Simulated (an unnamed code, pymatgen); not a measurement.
# Powder indexing, worked

Radiation: neutrons of λ = 1.909 Å. One phase. Its formula is LaCr. Its calculated density is 5.71 g/cm³.

Simulated with pymatgen: kinematic powder neutron diffraction, constant wavelength, bound coherent scattering lengths of natural elements, Lorentz factor 1/(sin² θ cos θ), nuclear scattering alone; no thermal factor. Listed are lines of intensity 1 or more between 0° and 150°.

| 2θ (°) | I |
| --- | --- |
| 31.678 | 16.3 |
| 36.741 | 61.8 |
| 52.937 | 65.5 |
| 63.018 | 15.0 |
| 66.168 | 31.1 |
| 78.147 | 18.9 |
| 86.766 | 10.2 |
| 89.613 | 66.1 |
| 101.064 | 61.5 |
| 109.931 | 12.1 |
| 126.100 | 32.3 |
| 137.578 | 22.3 |
| 141.985 | 100.0 |

Q: What are the crystal system, the lattice parameters and the possible space groups?

Take 1/d² = (2 sin θ/λ)² for each line. The values are whole multiples N of one number, 0.027255 Å⁻², so the metric is cubic with N = h² + k² + l².

```
 2θ (°)  1/d² (Å⁻²)   N       hkl  a = d√N (Å)
 31.678     0.08176   3       111       6.0573
 36.741     0.10902   4       200       6.0572
 52.937     0.21804   8       220       6.0572
 63.018     0.29981  11       311       6.0573
 66.168     0.32706  12       222       6.0573
 78.147     0.43608  16       400       6.0573
 86.766     0.51784  19       331       6.0573
 89.613     0.54510  20       420       6.0573
101.064     0.65412  24       422       6.0573
109.931     0.73589  27  511, 333       6.0573
126.100     0.87216  32       440       6.0573
137.578     0.95393  35       531       6.0573
141.985     0.98118  36  442, 600       6.0573
```

Cell: a = 6.0573 Å; volume 222.2 Å³.

All indices obey h, k, l all odd or all even, so the lattice is face-centred (F). The space group sets no further condition on zones or rows. Absences alone leave F23, Fm-3, F432, F-43m and Fm-3m; intensities must choose among them.

Z = ρV/(1.6605 M) = 5.71 × 222.2/(1.6605 × 190.90) = 4.00, so Z = 4.

The structure behind the pattern is LaCr in Fm-3m (no. 225):

```csv
site,atom,x,y,z
4a,La,0,0,0
4b,Cr,1/2,0,0
```

A made-up structure: cell and coordinates come from a PBEsol relaxation of a made-up starting structure.

Wall times of the underlying runs (LaCr), all on 4 threads of Intel Xeon Platinum 8375C at 2.90GHz (Ice Lake), shared host:

| program | run | level | atoms | k-mesh | cutoff | wall time |
| --- | --- | --- | --- | --- | --- | --- |
| pymatgen | neutron powder pattern | – | – | – | – | 2.2 s |
| unnamed code | cell relaxation | PBEsol, spin-polarised | 2 | 8×8×8 | 420 eV | 9.2 s |

[Logs are printed without paths, hosts, clocks, repeated set-up lines and the standing remarks that a program may print on its own settings, such as how far it seeks lower states.]

[A formula made up here can match a known compound.]
